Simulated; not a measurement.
The system is (MgO)2(LiF)1 [001] superlattice, started as rocksalt type, space group I4/mmm.

Symmetry: I4/mmm, No. 139, tetragonal system. Conventional cell: a = 2.901 Å, b = 2.901 Å, c = 12.304 Å, α = 90.00°, β = 90.00°, γ = 90.00°. Nearest to F lie 2 Mg at 2.05 Å and 4 Li at 2.05 Å. Li has 2 O at 2.01 Å and 4 F at 2.05 Å nearest. Nearest to Mg lie 1 F at 2.05 Å and 5 O at 2.05 to 2.09 Å. O has 1 Li at 2.01 Å and 5 Mg at 2.05 to 2.09 Å nearest. Farther neighbours and most contacts between anions are not listed.

```cif
data_structure
_symmetry_space_group_name_H-M 'P 1'
_symmetry_Int_Tables_number 1
_cell_length_a 2.9006
_cell_length_b 2.9006
_cell_length_c 6.4847
_cell_angle_alpha 102.923
_cell_angle_beta 77.077
_cell_angle_gamma 90.000
_cell_volume 51.76
loop_
_atom_site_label
_atom_site_type_symbol
_atom_site_fract_x
_atom_site_fract_y
_atom_site_fract_z
_atom_site_occupancy
F1 F 0.16667 0.83333 0.66667 1
Li2 Li 0.66667 0.33333 0.66667 1
Mg3 Mg 0.00025 0.99975 0.99949 1
Mg4 Mg 0.33308 0.66692 0.33384 1
O5 O 0.50329 0.49671 0.99342 1
O6 O 0.83004 0.16996 0.33992 1
```

Method: DFT LDA, scalar-relativistic, plane waves, PAW. Run with cutoff 420 eV, 8×8×8 k-mesh, fixed occupations. The starting cell was built on a prototype and not taken from a measurement, so the phase need not exist.

Give the static dielectric tensor (ions relaxed, fixed cell) at this level of theory.

With one main axis (tetragonal system), two principal values must be equal and the third, along that axis, is free. Polar modes add to the electronic screening, so the static value lies above ε∞ (2.82 on average), here by 7.04. The principal values of the static dielectric tensor (ions relaxed, fixed cell) are 9.16, 10.20 and 10.20.

Static dielectric tensor (ions relaxed, fixed cell):

```
10.20  0.00  0.00
 0.00 10.20  0.00
 0.00  0.00  9.16
```

Cost of the run (DFPT phonons and Raman tensors, LDA, LiMg2O2F, 6 atoms, k-mesh 8×8×8, cutoff 420 eV): 1.8 min of wall time on 8 threads of AMD EPYC 9R45 (Zen 5), shared host.

[Logs are printed without paths, hosts, clocks, repeated set-up lines and the standing remarks that a program may print on its own settings, such as how far it seeks lower states.]

[Hosts, paths, dates, database ids (printed as entryN), source tags and the programs' standing remarks are cut or masked in the printed files.]
